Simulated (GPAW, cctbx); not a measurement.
# How far are the atoms of Na3Sc from free atoms?

Aim: compute the bonding part of the density of Na3Sc, find which reflections carry it, and see how it biases an ordinary refinement.

The cell comes from substitution in a known structure type and wasn't matched to any measured phase. All numbers below are calculated.

### 1. Relax the structure

The density hangs on the geometry, so cell and atoms are relaxed first, with the symmetry held. The cutoff is set higher than for the density because stress converges slowly with plane waves.

Settings: GPAW 26.7.0, PBE, 570 eV, 4×3×3 k-points (along the axes of the calculation cell), Fermi–Dirac width 0.1 eV, BFGS to 0.03 eV/Å.

```text
cell
1.0
     0.000000000    0.000000000    5.344000000
     7.143000000    0.000000000    0.000000000
    -3.571500000    6.186019459    0.000000000
Sc Na
2 6
Direct
0.750000000 0.333333333 0.666666667
0.250000000 0.666666667 0.333333333
0.750000000 0.853450005 0.706900009
0.750000000 0.293099991 0.146549995
0.750000000 0.853450005 0.146549996
0.250000000 0.146549995 0.853450004
0.250000000 0.706900009 0.853450005
0.250000000 0.146549996 0.293099991
```

```console
$ OMP_NUM_THREADS=1 mpirun -n 4 gpaw python run.py > gpaw.log
```

```text
BFGS:    0      -13.443710        0.642905
BFGS:    1      -13.481729        0.615251
BFGS:    2      -13.899797        0.330949
BFGS:    3      -13.996985        0.318162
...
BFGS:   14      -14.064299        0.038745
BFGS:   15      -14.066077        0.033073
BFGS:   16      -14.067460        0.018484
cell  5.7491 7.1788 7.1788  120.00 90.00 90.00
volume 256.588 A^3, largest force 0.010 eV/A, largest stress 0.09 GPa
```

After 16 steps the volume has changed by +8.7 % and the energy by -0.624 eV; the largest stress left is 0.09 GPa. It took 8.3 min on 4 cores of Arm Neoverse V1 (shared host), peak memory 1.2 GiB.

Relaxed structure: P6_3/mmc (no. 194), a = 7.1788 Å, b = 7.1788 Å, c = 5.7491 Å, α = 90.00°, β = 90.00°, γ = 120.00°.

```csv
atom,mult.,x,y,z
Sc1,2,1/3,2/3,3/4
Na1,6,0.8311,0.6623,3/4
```

### 2. Density and charge transfer

X-rays see the whole electron density, so the PAW density is rebuilt with its core regions. Subtracting spherical free atoms from the same code cancels the cores and leaves the deformation density Δρ, the part due to bonding.

Settings: PBE, 450 eV, 4×4×4 k-points, Fermi–Dirac width 0.1 eV; primitive cell of 8 atoms.

```console
$ OMP_NUM_THREADS=1 mpirun -n 4 gpaw python run.py > gpaw.log
```

```text
|iter:   1|       0s |  -14.638745 | +0.09 |       |
|iter:   2|       2s |  -14.369544 | -0.91 | -1.34 |
|iter:   3|       4s |  -13.914040 | -0.60 | -1.40 |
...
|iter:  45|      83s |  -13.876357c| -7.35 | -7.62c|
|iter:  46|      85s |  -13.876357c| -7.36 | -7.68c|
|iter:  47|      87s |  -13.876357c| -7.46c| -7.82c|
```

```text
grid (60, 72, 72)  electrons 108.000  moved by bonding 0.665 e
deformation density beyond 0.5 A of the nuclei: max 0.049, min -0.030 e/A^3
atom        x       y       z   Voronoi charge  moment
Sc1    0.7500  0.3333  0.6667      0.078       0.00
Sc2    0.2500  0.6667  0.3333      0.078       0.00
Na3    0.7500  0.8311  0.6623     -0.026       0.00
Na4    0.7500  0.3377  0.1689     -0.026       0.00
Na5    0.7500  0.8311  0.1689     -0.026       0.00
Na6    0.2500  0.1689  0.8311     -0.026       0.00
Na7    0.2500  0.6623  0.8311     -0.026       0.00
Na8    0.2500  0.1689  0.3377     -0.026       0.00
mean inner potential of superposed free atoms 8.574 V
total magnetic moment 0.000 muB
```

Deformation density in a plane through the shortest contact of the Sc atom at the origin, in 0.01 e/Å³ (clipped at ±99); x from -1.6 to 5.1 Å, y from 2.4 down to -2.4 Å:

```text
 -1  -1  -1   0   0   0   0   0   0   0   0   0   0   0   0   0
  0   0   0   0   0   0   0   0   0   0   0   0   0   0   0   0
  0   0   0   0   0   0   0   0   0   0   0   0   0   0   0   0
  0   0  -1  -1  -1  -1   0   0   0   0   0  -1  -1  -1   0   0
  0  -1  -2   0   0  -2  -1   0   0   0  -1  -1  -1  -1  -1   0
  0  -2  -2  -2   .   1  -1   0   0   0  -1   .  -1  -1  -1   0
  0  -1   3   .   .   4  -1   0   0   0  -1   .   .  -1  -1   0
  0  -1   0  -5   .  -1  -2  -1   0   0  -1   .  -1  -1   0   0
  1   0  -2   0   1  -2  -1   0   0   0  -1  -1  -1   0   0   0
  1   0  -1  -1  -1  -1  -1   0   0   0   0   0   0   0   0   1
  1   1   0   0   0   0   0   0   0   0   0   0   0   0   0   0
  1   1   1   1   1   1   1   0   0   0   0   0  -1  -1  -1  -1
  1   1   1   1   1   1   1   0   0   0   0  -1  -2  -2  -1  -2
```

Atoms in or within 0.15 Å of the plane: Sc (0.0, 0.0), Na (3.5, 0.0) Å. Dots mark points within about 0.45 Å of a nucleus; large values next to them are atomic features.

Na gains most (-0.03 e) and Sc loses most (+0.08 e), which isn't the order of electronegativity: valence and coordination count too, and Voronoi cells cut space at the midplane whatever the atoms' sizes. Along the shortest contact from the Sc atom at the map's origin, Sc–Na at 3.53 Å, Δρ is 0.00 e/Å³ at the midpoint and highest, +0.04, 0.61 Å from Sc (points within 0.5 Å of a nucleus left out): little piles up between the atoms, as is usual in a metallic crystal, which this run finds. At the midpoints of other shortest contacts it is 0.00 (Na–Na, 3.54 Å) e/Å³. Point values carry grid noise of about 0.01 e/Å³. The run needed 47 iterations, 96 s.

### 3. From the density to structure factors

The Fourier components of Δρ, added to those of the free atoms, give the static X-ray structure factors; the Mott–Bethe relation turns them into the Fourier components V of the potential that fast electrons feel.

```text
static structure factors of the conventional cell: F in electrons, V (Mott-Bethe) in volts
   h  k  l      d  |F| table  |F| free   |F| DFT   change   |V| free  |V| DFT  change %
   1  0  0  6.2170     9.953     9.996    10.109    0.113     0.725    0.647    -10.8
   1  0  1  4.2210    13.721    13.747    13.671   -0.076     0.944    0.968      2.6
   1  1  0  3.5894    15.675    15.674    15.469   -0.205     1.004    1.051      4.7
   2  0  0  3.1085    42.909    42.851    42.603   -0.249     1.920    1.963      2.2
   0  0  2  2.8746    83.993    83.817    83.477   -0.340     3.570    3.620      1.4
   2  0  1  2.7344    71.614    71.432    71.253   -0.179     2.946    2.970      0.8
   1  0  2  2.6092     7.727     7.721     7.722    0.001     0.404    0.404     -0.0
   2  1  0  2.3498     5.060     5.073     5.122    0.049     0.280    0.276     -1.7
   1  1  2  2.2437    12.955    12.976    13.059    0.083     0.635    0.628     -1.2
   2  1  1  2.1751    11.912    11.932    11.982    0.050     0.559    0.555     -0.8
   2  0  2  2.1105    37.516    37.373    37.416    0.043     1.321    1.318     -0.3
   3  0  0  2.0723    12.408    12.447    12.506    0.060     0.577    0.572     -0.8
   3  0  1  1.9496     2.482     2.469     2.454   -0.015     0.079    0.080      1.3
   1  0  3  1.8313     9.699     9.753     9.776    0.022     0.417    0.416     -0.3
```

The largest X-ray change is -0.34 e on 002, 0.4 % of |F|. For electrons V goes as (Z − F)/g², so a change of F counts against Z − F, which is small at low angle and wherever the atoms' terms cancel: |V| of 100 moves by -10.8 % (0.72 to 0.65 V) against +1.1 % in |F|. The tabulated Hartree–Fock atoms differ from the free DFT atoms by up to 0.18 e, so the choice of reference atom matters too.

### 4. Convergence

Cutoff and k-mesh: one is changed at a time, to find what the result needs.

```csv
run,ΔF 002 (e),ΔF 200 (e),ΔF 110 (e),q(Na) (e),moved (e),time
450 eV 4×4×4,-0.340,-0.249,-0.205,-0.026,0.665,96 s
250 eV 4×4×4,-0.348,-0.252,-0.210,-0.026,0.636,37 s
350 eV 4×4×4,-0.343,-0.250,-0.207,-0.026,0.660,55 s
750 eV 4×4×4,-0.341,-0.248,-0.205,-0.026,0.668,4 min
450 eV 2×1×1,-0.035,-0.320,-0.139,-0.010,0.711,22 s
450 eV 2×2×2,-0.323,-0.271,-0.226,-0.026,0.675,37 s
```

Within 0.01 e of the base on all three: 250 eV 4×4×4, 350 eV 4×4×4 and 750 eV 4×4×4; the cheapest takes 0.39 of the base's time. The largest error, 0.305 e, comes with 450 eV 2×1×1. Times are from shared hosts.

### 5. Refining ordinary atoms against data with bonding

Routine crystallography fits spherical atoms. To see the bias, intensities are simulated from tabulated atoms plus the DFT change ΔF, so that bonding alone can misfit (8296 reflections of the full sphere, merged to the counts below, to 0.5 Å, 1 % proportional noise plus counting noise, assumed isotropic U as listed, Δρ smeared by the mean U) and refined with cctbx over different ranges.

| range | data | R1 | GooF | U Sc1 (true 0.0037) | U Na1 (true 0.0045) | largest shift (Å) | Δρ max, min (e/Å³) |
| --- | --- | --- | --- | --- | --- | --- | --- |
| all data | 447 | 0.0041 | 1.00 | 0.0037 | 0.0044 | 0.0001 | 0.07, -0.10 |
| low resolution, d > 0.84 | 109 | 0.0034 | 1.09 | 0.0038 | 0.0045 | 0.0001 | 0.03, -0.04 |
| high order, d < 0.75 | 299 | 0.0044 | 0.93 | 0.0037 | 0.0044 | 0.0001 | 0.05, -0.12 |
| occupancies free, d > 0.7 | 176 | 0.0037 | 1.08 | 0.0038 | 0.0044 | 0.0001 | 0.07, -0.06 |

With all data GooF is 1.00, so at this noise the bonding hardly shows; the top residual peak, near noise level, lies 0.40 Å from Sc and 3.21 Å from Na. No U is off by more than 3 s.u. at low resolution. With Sc1 held at 1 and the scale free, the other occupancies refine to Na1 0.998(0.001), within three s.u. of full.

### 6. Answer

Bonding moves 0.67 e in the primitive cell of Na3Sc and changes the structure factors of the conventional cell in the table above by at most 0.34 e (002, 0.4 %), and among reflections above 2 % of the strongest by up to 1.3 % (110). The shortest bond, Sc–Na, has Δρ = 0.00 e/Å³ at its midpoint, with no localised bond charge. Within 0.01 e of the base on all three: 250 eV 4×4×4, 350 eV 4×4×4 and 750 eV 4×4×4; the cheapest takes 0.39 of the base's time. The largest error, 0.305 e, comes with 450 eV 2×1×1. With all data GooF is 1.00, so at this noise the bonding hardly shows. Limits: static density, frozen cores, no spin–orbit coupling.

[Outputs are excerpts: Python notices, other lines and further rows are left out; steps that failed or that the build refused (PBEsol, TPSS) are not shown.]

[Logs are printed without paths, hosts, clocks, repeated set-up lines and the standing remarks that a program may print on its own settings, such as how far it seeks lower states.]
